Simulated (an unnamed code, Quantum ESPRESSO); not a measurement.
# honeycomb CdO, layer by layer, part 6 of 7

Wanted: polarisability and band edges of honeycomb CdO, layer by layer.

Quantum ESPRESSO 7.5; plane-wave DFT, PBE, GBRV ultrasoft pseudopotentials; geometry by the unnamed code with PAW datasets.

So far. Step 13 (Potential by pp.x, 2 layers): The slope in the vacuum is 0.100 eV/Å for an applied 0.10 V/Å, as it should be. Step 14 (Band structure, 2 layers: no field): Along this path the valence top lies at Γ and the conduction bottom at Γ.

**16. Geometry from the unnamed code, 3 layers**

Level of this step: plane-wave DFT, PBE-D3(BJ), unnamed-code PAW (unnamed code).

System of this step: honeycomb CdO, 3 layers, AA' stacking. The cell holds 6 atoms: 3 O and 3 Cd. Cell: a = 3.680 Å, b = 3.680 Å, c = 23.600 Å, α = 90.0°, β = 90.0°, γ = 120.0°. It derives from CdO. Vacuum lies along c.

The input, input.yaml:

```yaml
crystal:
  lattice:
    - [3.68, 0.0, 0.0]
    - [-1.84, 3.1869734859, 0.0]
    - [0.0, 0.0, 23.6]
  atoms:
    - { symbol: O, position: [0.6666666667, 0.3333333333, 0.3601694915] }
    - { symbol: Cd, position: [0.3333333333, 0.6666666667, 0.3601694915] }
    - { symbol: O, position: [0.3333333333, 0.6666666667, 0.5] }
    - { symbol: Cd, position: [0.6666666667, 0.3333333333, 0.5] }
    - { symbol: O, position: [0.6666666667, 0.3333333333, 0.6398305085] }
    - { symbol: Cd, position: [0.3333333333, 0.6666666667, 0.6398305085] }
kpoints:
  mp_grid: { grid: [12, 12, 1] }
hamiltonian:
  xc: pbe
  dispersion: d3bj
scf:
  occupations: { method: fermi_dirac, width: 0.05 }
  convergence: { dr2_threshold: 1.0e-08 }
efield:
  axis: 3
  dipole_correction: true
  ramp_position: 0.97
  ramp_width: 0.04
relax:
  f_tol: 0.01
  cell: { fix: [c, alpha, beta] }
output:
  write_potential: true
  write_density: true
  volumetric_format: npy
```

On the command line:

```sh
$ dft run input.yaml --threads 4 --pin off --max-ram 8192MiB --backend cpu --events-out ev --progress --plain --runs-dir out
```

Numbers of over 12 decimals in the logs are rounded to 6 here.

Output:

```text
[...]
Crystal: 6 atoms, lattice volume = 276.782 Å³
Basis set: ecut = 420 eV, 5431 PW (Γ), exchange–correlation on 50×50×320 points (8 copies of the dense FFT grid, shifted against one another)
Bands: 47, of which v1, the nominal top of the filled ones, is band 39 counted from 1 (38 counted from 0)
Symmetry: 6 space group operations
k-points: 19 of 144 (time reversal used)
[...]
SCF iter   1: F=—  HF=-26464.041318 eV  |F-HF|=—  |Δ(HF+E_count)|=         —  Δρ=1.88e-3  dr2=5.02e-3  ethr=1.77e-3  p=0.000 e·Å  D=2.16e-5 V/Å  ΔV_dip=-0.00 eV  dr2_dipole=8.02e-10  V_vac-E_F(+/−)=4.69/4.69 eV  ⟨swp⟩=7.5  Hψ=3783  notcnv=0  defer=4
[...]
SCF iter   9: F=-26464.043853 eV  HF=-26464.043853 eV  |F-HF|=8.66e-10  |Δ(HF+E_count)|=   2.38e-8  Δρ=4.87e-7  dr2=6.48e-10  ethr=1.28e-11  p=-0.000 e·Å  D=-1.34e-6 V/Å  ΔV_dip=0.00 eV  dr2_dipole=1.13e-12  V_vac-E_F(+/−)=4.85/4.85 eV  ⟨swp⟩=7.5  Hψ=4664  notcnv=0
SCF 1 converged in 9 iterations: F = -26464.043853 eV  dr2 = 6.48e-10
[...]
relax step   1: F+E_penalty+E_count = -26464.04385250 eV  Δ(F+E_penalty+E_count) = +0.000e0 eV  max|allowed force component| = 2.967e-1 eV/Å  Δτ_max = 0.0000 Å  P = -0.635 GPa  Ω = 276.782 Å³  fix = [c, alpha, beta]  reactions: c -1.609 GPa  (9 SCF iters, accepted)
Crystal: 6 atoms, lattice volume = 276.357 Å³
[...]
SCF iter  10: F=-26464.214589 eV  HF=-26464.214589 eV  |F-HF|=1.97e-9  |Δ(HF+E_count)|=   3.09e-8  Δρ=6.54e-7  dr2=1.45e-9  ethr=1.28e-11  p=0.000 e·Å  D=1.36e-6 V/Å  ΔV_dip=-0.00 eV  dr2_dipole=1.09e-12  V_vac-E_F(+/−)=4.92/4.92 eV  ⟨swp⟩=7.8  Hψ=4901  notcnv=0
SCF 2 converged in 10 iterations: F = -26464.214589 eV  dr2 = 1.45e-9
relax step   2: F+E_penalty+E_count = -26464.21458943 eV  Δ(F+E_penalty+E_count) = -1.707e-1 eV  max|allowed force component| = 2.882e-1 eV/Å  Δτ_max = 0.1999 Å  P = -0.369 GPa  Ω = 276.357 Å³  energy of the carried Pulay correction = +3.992e-4 eV  fix = [c, alpha, beta]  reactions: c -1.730 GPa  (10 SCF iters, accepted)
Crystal: 6 atoms, lattice volume = 277.214 Å³
[...]
SCF iter  10: F=-26464.405455 eV  HF=-26464.405455 eV  |F-HF|=1.78e-9  |Δ(HF+E_count)|=   1.54e-8  Δρ=6.83e-7  dr2=1.39e-9  ethr=1.28e-11  p=-0.000 e·Å  D=-5.67e-7 V/Å  ΔV_dip=0.00 eV  dr2_dipole=2.25e-13  V_vac-E_F(+/−)=4.95/4.95 eV  ⟨swp⟩=8.0  Hψ=4981  notcnv=0
SCF 3 converged in 10 iterations: F = -26464.405455 eV  dr2 = 1.39e-9
[...]
relax step   3: F+E_penalty+E_count = -26464.40545473 eV  Δ(F+E_penalty+E_count) = -1.909e-1 eV  max|allowed force component| = 2.728e-1 eV/Å  Δτ_max = 0.1977 Å  P = -0.167 GPa  Ω = 277.214 Å³  energy of the carried Pulay correction = -4.053e-4 eV  fix = [c, alpha, beta]  reactions: c -1.718 GPa  (10 SCF iters, accepted)
[... from here on, the SCF cycles and remarks between the steps are left out ...]
relax step   4: F+E_penalty+E_count = -26464.59811699 eV  Δ(F+E_penalty+E_count) = -1.927e-1 eV  max|allowed force component| = 2.241e-1 eV/Å  Δτ_max = 0.1958 Å  P = +0.159 GPa  Ω = 278.973 Å³  energy of the carried Pulay correction = -2.049e-3 eV  fix = [c, alpha, beta]  reactions: c -1.354 GPa  (10 SCF iters, accepted)
relax step   5: F+E_penalty+E_count = -26464.74303220 eV  Δ(F+E_penalty+E_count) = -1.449e-1 eV  max|allowed force component| = 1.421e-1 eV/Å  Δτ_max = 0.1924 Å  P = -0.201 GPa  Ω = 287.727 Å³  energy of the carried Pulay correction = -1.008e-2 eV  fix = [c, alpha, beta]  reactions: c -0.634 GPa  (10 SCF iters, accepted)
relax step   6: F+E_penalty+E_count = -26464.68328104 eV  Δ(F+E_penalty+E_count) = +5.975e-2 eV  max|allowed force component| = 3.611e-1 eV/Å  Δτ_max = 0.1971 Å  P = +1.379 GPa  Ω = 287.993 Å³  energy of the carried Pulay correction = -1.032e-2 eV  fix = [c, alpha, beta]  (10 SCF iters, rejected (line search))
relax step   7: F+E_penalty+E_count = -26464.74220966 eV  Δ(F+E_penalty+E_count) = +8.225e-4 eV  max|allowed force component| = 2.531e-1 eV/Å  Δτ_max = 0.0985 Å  P = -0.112 GPa  Ω = 289.388 Å³  energy of the carried Pulay correction = -1.157e-2 eV  fix = [c, alpha, beta]  reactions: c -0.249 GPa  (9 SCF iters, accepted)
relax step   8: F+E_penalty+E_count = -26464.75722417 eV  Δ(F+E_penalty+E_count) = -1.501e-2 eV  max|allowed force component| = 2.391e-2 eV/Å  Δτ_max = 0.0421 Å  P = -0.098 GPa  Ω = 290.220 Å³  energy of the carried Pulay correction = -1.232e-2 eV  fix = [c, alpha, beta]  reactions: c -0.150 GPa  (9 SCF iters, accepted)
relax step   9: F+E_penalty+E_count = -26464.75763811 eV  Δ(F+E_penalty+E_count) = -4.139e-4 eV  max|allowed force component| = 8.502e-4 eV/Å  Δτ_max = 0.0075 Å  P = -0.020 GPa  Ω = 290.078 Å³  energy of the carried Pulay correction = -1.219e-2 eV  fix = [c, alpha, beta]  reactions: c -0.061 GPa  (7 SCF iters, accepted)
relax step  10: F+E_penalty+E_count = -26464.77323983 eV  Δ(F+E_penalty+E_count) = -1.560e-2 eV  max|allowed force component| = 1.349e-3 eV/Å  Δτ_max = 0.0000 Å  P = +0.057 GPa  Ω = 290.078 Å³  fix = [c, alpha, beta]  reactions: c -0.009 GPa  stress off target by 9.05e-2 GPa on what of the cell is left free  SCF on the basis re-selected at this cell (its energy is not comparable with the rows above)  (6 SCF iters)
relax step  11: F+E_penalty+E_count = -26464.77290880 eV  Δ(F+E_penalty+E_count) = +3.310e-4 eV  max|allowed force component| = 8.798e-4 eV/Å  Δτ_max = 0.0032 Å  P = +0.002 GPa  Ω = 290.675 Å³  energy of the carried Pulay correction = -5.178e-4 eV  fix = [c, alpha, beta]  reactions: c -0.005 GPa  (7 SCF iters, accepted)
[...]
SCF iter   1: F=—  HF=-26464.772723 eV  |F-HF|=—  |Δ(HF+E_count)|=         —  Δρ=2.78e-5  dr2=9.38e-8  ethr=2.61e-7  p=-0.000 e·Å  D=-8.11e-8 V/Å  ΔV_dip=0.00 eV  dr2_dipole=3.07e-12  V_vac-E_F(+/−)=4.93/4.93 eV  ⟨swp⟩=3.9  Hψ=6197  notcnv=0
[...]
eigensolver tolerance schedule: the retry pair's looser diagonalisation over-reported the residual by 2168.20 of it (diagonalisation noise at 0.22 of the residual, at the tolerance the schedule requests for it); recorded, not acted on — ethr = c·dr2/N_el stays at c = 1.0e-1
[...]
SCF iter   2: F=—  HF=-26464.773146 eV  |F-HF|=—  |Δ(HF+E_count)|=   4.23e-4  Δρ=1.41e-5  dr2=5.69e-8  ethr=1.20e-10  p=-0.000 e·Å  D=-4.41e-7 V/Å  ΔV_dip=0.00 eV  dr2_dipole=3.94e-12  V_vac-E_F(+/−)=4.93/4.93 eV  ⟨swp⟩=3.0  Hψ=2133  notcnv=0
[...]
SCF iter   6: F=-26464.773294 eV  HF=-26464.773294 eV  |F-HF|=3.31e-9  |Δ(HF+E_count)|=   2.91e-6  Δρ=1.06e-6  dr2=3.55e-9  ethr=1.00e-12  p=-0.000 e·Å  D=-1.93e-7 V/Å  ΔV_dip=0.00 eV  dr2_dipole=8.29e-13  V_vac-E_F(+/−)=4.93/4.93 eV  ⟨swp⟩=8.5  Hψ=5347  notcnv=0
SCF 12 converged in 6 iterations: F = -26464.773294 eV  dr2 = 3.55e-9
relax step  12: F+E_penalty+E_count = -26464.77329390 eV  Δ(F+E_penalty+E_count) = -3.851e-4 eV  max|allowed force component| = 8.875e-4 eV/Å  Δτ_max = 0.0000 Å  P = +0.003 GPa  Ω = 290.675 Å³  fix = [c, alpha, beta]  reactions: c -0.005 GPa  stress off target by 6.47e-3 GPa on what of the cell is left free  SCF on the basis re-selected at this cell (its energy is not comparable with the rows above)  (6 SCF iters)
[...]
SCF converged after 6 iterations
[...]
Free energy (F): -26464.773294 eV
[...]
Internal energy: -26464.773086 eV  (E = F + TS)
E sigma→0 (E₀):  -26464.773190 eV
Entropy (-TS):   -0.000208 eV (-0.035 meV/atom)
Fermi energy:    -0.218755 eV
Dipole field:    D = 0.000001 V/Å  (p = 0.000001 e·Å, saw-weighted, corrected)
Work function:   Φ+ = 4.9341 eV   Φ− = 4.9341 eV
[...]
--- Forces (eV/Å), atoms counted from 1 ---
  atom   1  O     -0.00000000    -0.00000000     0.00088750
  atom   2  Cd     0.00000000     0.00000000    -0.00003074
  atom   3  O     -0.00000000    -0.00000000    -0.00000095
  atom   4  Cd    -0.00000000    -0.00000000     0.00000085
  atom   5  O     -0.00000000    -0.00000000    -0.00088688
  atom   6  Cd     0.00000000     0.00000000     0.00003001
  max |Σ_I F_I| component: 1.95e-7 eV/Å
--- Stress (GPa, compression-positive) ---
        0.006467       0.000000       0.000000
        0.000000       0.006467       0.000000
        0.000000       0.000000      -0.004739
  P = ⅓ Tr σ = 0.0027 GPa (0.027 kbar)
--- Band table (eV; the first three rows and the last of 19) ---
  k-point 0: bands = [... 35 lower, -0.6281, -0.6281, -0.4729, -0.4729, -0.0352, 1.3122, 3.0562, 4.4987, ... 4 higher]
  k-point 1: bands = [... 35 lower, -0.8012, -0.7208, -0.7156, -0.5480, 0.4578, 1.4899, 3.1671, 4.6091, ... 4 higher]
  k-point 2: bands = [... 35 lower, -1.0024, -0.9534, -0.8684, -0.7550, 1.1803, 1.9351, 3.4556, 4.8885, ... 4 higher]
  k-point 18: bands = [... 35 lower, -2.4897, -1.4779, -1.2192, -0.6468, 5.1083, 5.1619, 6.0107, 6.2036, ... 4 higher]
--- Relaxed structure (10 steps of the walk, 9 accepted, 2 SCFs on fresh bases) ---
[...]
cell:  # Å, volume = 290.6748 Å³
    - [3.771224, 0, 0]
    - [-1.885612, 3.265976, 0]
    - [0, 0, 23.6]
  atoms:
    - { symbol: O, position: [0.666667, 0.333333, 0.395109] }
    - { symbol: Cd, position: [0.333333, 0.666667, 0.395934] }
    - { symbol: O, position: [0.333333, 0.666667, 0.500000] }
    - { symbol: Cd, position: [0.666667, 0.333333, 0.500000] }
    - { symbol: O, position: [0.666667, 0.333333, 0.604891] }
    - { symbol: Cd, position: [0.333333, 0.666667, 0.604066] }
```

It took 54 s on 4 threads of Arm Neoverse V2, shared host; peak memory 0.71 GiB.

The steps of the relaxation:

| step | energy less that of the first step (eV) | largest force component (eV/Å) | pressure (GPa) | volume (Å³) |
| --- | --- | --- | --- | --- |
| 1 | 0.0000 | 0.2967 | -0.63 | 276.78 |
| 2 | -0.1707 | 0.2882 | -0.37 | 276.36 |
| 3 | -0.3616 | 0.2728 | -0.17 | 277.21 |
| 4 | -0.5543 | 0.2241 | 0.16 | 278.97 |
| 5 | -0.6992 | 0.1421 | -0.20 | 287.73 |
| 6 | -0.6394 | 0.3611 | 1.38 | 287.99 |
| 7 | -0.6984 | 0.2531 | -0.11 | 289.39 |
| 8 | -0.7134 | 0.0239 | -0.10 | 290.22 |
| 9 | -0.7138 | 0.0008 | -0.02 | 290.08 |
| 10* | -0.7294 | 0.0013 | 0.06 | 290.08 |
| 11 | -0.7291 | 0.0009 | 0.00 | 290.67 |
| 12* | -0.7294 | 0.0009 | 0.00 | 290.67 |

Relaxation steps marked * repeat the geometry before them on a plane-wave basis chosen anew for their cell, so energy and pressure can jump there. Relaxation step 6 was tried and not accepted.

Forces are held to the 6 operations that the run works with; a distortion that breaks them can't arise in this run.

| cell as run | before | after | change |
| --- | --- | --- | --- |
| a (Å) | 3.680 | 3.771 | +2.5 % |
| b (Å) | 3.680 | 3.771 | +2.5 % |

The atoms that moved most (Å, along periodic axes as changes of fractional coordinates times the final cell, across vacuum about the mean position):

| atom | dx | dy | dz | length |
| --- | --- | --- | --- | --- |
| Cd2 | 0.000 | 0.000 | 0.844 | 0.844 |
| Cd6 | 0.000 | 0.000 | -0.844 | 0.844 |
| O5 | 0.000 | 0.000 | -0.825 | 0.825 |
| O1 | 0.000 | 0.000 | 0.825 | 0.825 |

The relaxed structure:

```xyz
6
Lattice="3.7712 0.0000 0.0000 -1.8856 3.2660 0.0000 0.0000 0.0000 23.6000" Properties=species:S:1:pos:R:3
O     1.8856    1.0887    9.3246
Cd    0.0000    2.1773    9.3441
O     0.0000    2.1773   11.8000
Cd    1.8856    1.0887   11.8000
O     1.8856    1.0887   14.2754
Cd    0.0000    2.1773   14.2559
```

This step gave:

* free energy: -26464.7733 eV
* energy at zero smearing: -26464.7732 eV
* Fermi energy: -0.2188 eV
* gap by band count: 0.4378 eV
* dipole along the normal: 1.32e-6 e·Å
* vacuum level at the upper face over a Fermi level inside the gap: 4.934 eV
* vacuum level at the lower face over a Fermi level inside the gap: 4.934 eV

**17. SCF with pw.x, 3 layers: no field**

Level of this step: plane-wave DFT, PBE, GBRV ultrasoft pseudopotentials (Quantum ESPRESSO 7.5).

The input, n3.f0.in:

```
&control
  prefix = 'n3.f0'
  outdir = './out'
  pseudo_dir = './pseudo'
  calculation = 'scf'
  tprnfor = .true.
  tefield = .true.
  dipfield = .true.
/
&system
  ibrav = 0
  nat = 6
  ntyp = 2
  ecutwfc = 40
  ecutrho = 200
  occupations = 'smearing'
  smearing = 'fd'
  degauss = 0.004
  edir = 3
  emaxpos = 0.97
  eopreg = 0.04
  eamp = 0.0
  nbnd = 31
/
&electrons
  conv_thr = 1e-09
  mixing_beta = 0.4
  electron_maxstep = 120
  mixing_mode = 'plain'
/
ATOMIC_SPECIES
  O   15.9990  o_pbe_v1.2.uspp.F.UPF
  Cd  112.4140  cd_pbe_v1.uspp.F.UPF
CELL_PARAMETERS angstrom
  3.77122407913237 -0.00000000000000 0.00000000000000
  -1.88561203956618 3.26597585589221 -0.00000000000000
  0.00000000000000 -0.00000000000000 23.60000000000000
ATOMIC_POSITIONS crystal
  O   0.666666666667 0.333333333333 0.395108660317
  Cd  0.333333333333 0.666666666667 0.395934479772
  O   0.333333333333 0.666666666667 0.499999999376
  Cd  0.666666666667 0.333333333333 0.500000001270
  O   0.666666666667 0.333333333333 0.604891322827
  Cd  0.333333333333 0.666666666667 0.604065536438
K_POINTS automatic
  12 12 1 0 0 0
```

On the command line:

```sh
$ OMP_NUM_THREADS=1 mpirun -n 4 pw.x -nk 4 -in n3.f0.in > n3.f0.out
```

Output:

```text
[banner, memory and clock lines left out]
Program PWSCF v.7.5 starts
[...]
number of electrons       =        54.00
     number of Kohn-Sham states=           31
     kinetic-energy cutoff     =      40.0000  Ry
     charge density cutoff     =     200.0000  Ry
[...]
number of k points=    74  Fermi-Dirac smearing, width (Ry)=  0.0040
[...]
Dense  grid:    93459 G-vectors     FFT dimensions: (  36,  36, 216)
[...]
negative rho (up, down):  7.296E-02 0.000E+00
[...]
Starting wfcs are   39 randomized atomic wfcs
[...]
negative rho (up, down):  7.116E-02 0.000E+00
[...]
estimated scf accuracy    <       0.85009576 Ry
[...]
negative rho (up, down):  7.150E-02 0.000E+00
[...]
estimated scf accuracy    <       0.23593101 Ry
[...]
negative rho (up, down):  7.183E-02 0.000E+00
[...]
estimated scf accuracy    <       0.01767546 Ry
[...]
negative rho (up, down):  7.206E-02 0.000E+00
[...]
estimated scf accuracy    <       0.00510231 Ry
[...]
negative rho (up, down):  7.212E-02 0.000E+00
[...]
estimated scf accuracy    <       0.00091804 Ry
[...]
negative rho (up, down):  7.219E-02 0.000E+00
[...]
estimated scf accuracy    <       0.00006230 Ry
[...]
negative rho (up, down):  7.227E-02 0.000E+00
[...]
estimated scf accuracy    <       0.00001328 Ry
[...]
negative rho (up, down):  7.229E-02 0.000E+00
[...]
estimated scf accuracy    <       0.00000256 Ry
[...]
negative rho (up, down):  7.229E-02 0.000E+00
[...]
estimated scf accuracy    <       0.00000009 Ry
[...]
negative rho (up, down):  7.230E-02 0.000E+00
[...]
estimated scf accuracy    <       0.00000007 Ry
[...]
negative rho (up, down):  7.230E-02 0.000E+00
[...]
estimated scf accuracy    <       0.00000002 Ry
[...]
negative rho (up, down):  7.230E-02 0.000E+00
[...]
Total length         42.8136 bohr
[...]
estimated scf accuracy    <          2.8E-09 Ry
[...]
negative rho (up, down):  7.230E-02 0.000E+00
[...]
Computed dipole along edir(3) :
        Dipole               -0.0000 Ry au,         -0.0000 Debye
        Dipole field         -0.0000 Ry au,
        Potential amp.        0.0000 Ry
        Total length         42.8136 bohr
[...]
the Fermi energy is    -0.8759 ev
!    total energy              =    -441.02658128 Ry
     estimated scf accuracy    <          1.5E-10 Ry
     smearing contrib. (-TS)   =      -0.00002867 Ry
     internal energy E=F+TS    =    -441.02655261 Ry
[...]
one-electron contribution =   -3129.36016546 Ry
     hartree contribution      =    1596.56344092 Ry
     xc contribution           =    -140.11927090 Ry
     ewald contribution        =    1231.88944283 Ry
     electric field correction =       0.00000000 Ry
     convergence has been achieved in  13 iterations
     negative rho (up, down):  7.230E-02 0.000E+00
[...]
Total force =     0.007883     Total SCF correction =     0.000028
[...]
```

Read from the output:

```
free energy                          : -6000.4723 eV
energy at zero smearing              : -6000.4721 eV
Fermi energy                         : -0.8759 eV
dipole along the normal              : 0 e·Å
valence top, on the run's zero       : -1.121 eV
conduction bottom, on the run's zero : -0.7126 eV
gap by band count                    : 0.4083 eV
```

**18. Electrostatic potential, 3 layers**

The input, n3.f0.pot.in:

```
&inputpp
  prefix = 'n3.f0'
  outdir = './out'
  filplot = 'n3.f0.pot.dat'
  plot_num = 11
/
```

On the command line:

```sh
$ OMP_NUM_THREADS=1 mpirun -n 4 pp.x -in n3.f0.pot.in > n3.f0.pot.out
```

Read from the output:

| Property | Result |
| --- | --- |
| slope of the potential above | 3.12e-5 eV/Å |
| upper vacuum line continued to the top atoms, over the valence top | 5.172 eV |
| slope of the potential below | -2.67e-5 eV/Å |
| lower vacuum line continued to the bottom atoms, over the valence top | 5.172 eV |
| vacuum level at the upper face over the valence top of the mesh | 5.172 eV |
| vacuum level at the lower face over the valence top of the mesh | 5.172 eV |

**19. Ground state, 3 layers: field 0.1 V/Å**

n3.f1.in is the input of step 17 with these lines changed:

```diff
@@ -1,3 +1,3 @@
 &control
-  prefix = 'n3.f0'
+  prefix = 'n3.f1'
   outdir = './out'
@@ -21,3 +21,3 @@
   eopreg = 0.04
-  eamp = 0.0
+  eamp = 0.00194469
   nbnd = 31
@@ -29,2 +29,3 @@
   mixing_mode = 'plain'
+  startingpot = 'file'
 /
```

On the command line:

```sh
$ cp -r out/n3.f0.save out/n3.f1.save
$ OMP_NUM_THREADS=1 mpirun -n 4 pw.x -nk 4 -in n3.f1.in > n3.f1.out
```

Output:

```text
[banner, memory and clock lines left out]
Program PWSCF v.7.5 starts
[...]
number of electrons       =        54.00
     number of Kohn-Sham states=           31
     kinetic-energy cutoff     =      40.0000  Ry
     charge density cutoff     =     200.0000  Ry
[...]
number of k points=    74  Fermi-Dirac smearing, width (Ry)=  0.0040
[...]
Dense  grid:    93459 G-vectors     FFT dimensions: (  36,  36, 216)
[...]
The initial density is read from file :
[...]
negative rho (up, down):  7.230E-02 0.000E+00
[...]
Starting wfcs are   39 randomized atomic wfcs
[...]
negative rho (up, down):  7.225E-02 0.000E+00
[...]
estimated scf accuracy    <       0.00384267 Ry
[...]
negative rho (up, down):  7.224E-02 0.000E+00
[...]
estimated scf accuracy    <       0.00731820 Ry
[...]
negative rho (up, down):  7.223E-02 0.000E+00
[...]
estimated scf accuracy    <       0.00003439 Ry
[...]
negative rho (up, down):  7.225E-02 0.000E+00
[...]
estimated scf accuracy    <       0.00000192 Ry
[...]
negative rho (up, down):  7.227E-02 0.000E+00
[...]
estimated scf accuracy    <       0.00000073 Ry
[...]
negative rho (up, down):  7.229E-02 0.000E+00
[...]
estimated scf accuracy    <       0.00000024 Ry
[...]
negative rho (up, down):  7.229E-02 0.000E+00
[...]
estimated scf accuracy    <       0.00000003 Ry
[...]
negative rho (up, down):  7.230E-02 0.000E+00
[...]
estimated scf accuracy    <          8.1E-09 Ry
[...]
negative rho (up, down):  7.230E-02 0.000E+00
[...]
estimated scf accuracy    <          1.2E-09 Ry
[...]
negative rho (up, down):  7.230E-02 0.000E+00
[...]
Computed dipole along edir(3) :
        Dipole                0.0837 Ry au,          0.2126 Debye
        Dipole field          0.0005 Ry au,
        E field amplitude [Ha a.u.]:  1.9447E-03
        Potential amp.        0.1206 Ry
        Total length         42.8136 bohr
[...]
the Fermi energy is    -0.8578 ev
!    total energy              =    -441.02674394 Ry
     estimated scf accuracy    <          4.7E-10 Ry
     smearing contrib. (-TS)   =      -0.00002966 Ry
     internal energy E=F+TS    =    -441.02671428 Ry
[...]
one-electron contribution =   -3129.35734238 Ry
     hartree contribution      =    1596.56063675 Ry
     xc contribution           =    -140.11917094 Ry
     ewald contribution        =    1231.88944283 Ry
     electric field correction =      -0.00028054 Ry
     convergence has been achieved in  10 iterations
     negative rho (up, down):  7.230E-02 0.000E+00
[...]
Total force =     0.008522     Total SCF correction =     0.000165
[...]
```

Read from the output:

- free energy: -6000.4745 eV
- energy at zero smearing: -6000.4743 eV
- Fermi energy: -0.8578 eV
- dipole along the normal: 0.04426 e·Å
- valence top, on the run's zero: -1.099 eV
- conduction bottom, on the run's zero: -0.6971 eV
- gap by band count: 0.4023 eV

(Continued in part 7 of 7.)

[Logs are printed without paths, hosts, clocks, repeated set-up lines and the standing remarks that a program may print on its own settings, such as how far it seeks lower states.]

[Hosts, paths, dates, database ids (printed as entryN), source tags and the programs' standing remarks are cut or masked in the printed files.]

[Maps of the electrostatic potential energy from the unnamed code leave out the sawtooth potential of an applied field or a dipole correction, so their vacuum need not be flat; planar profiles and work functions include it.]
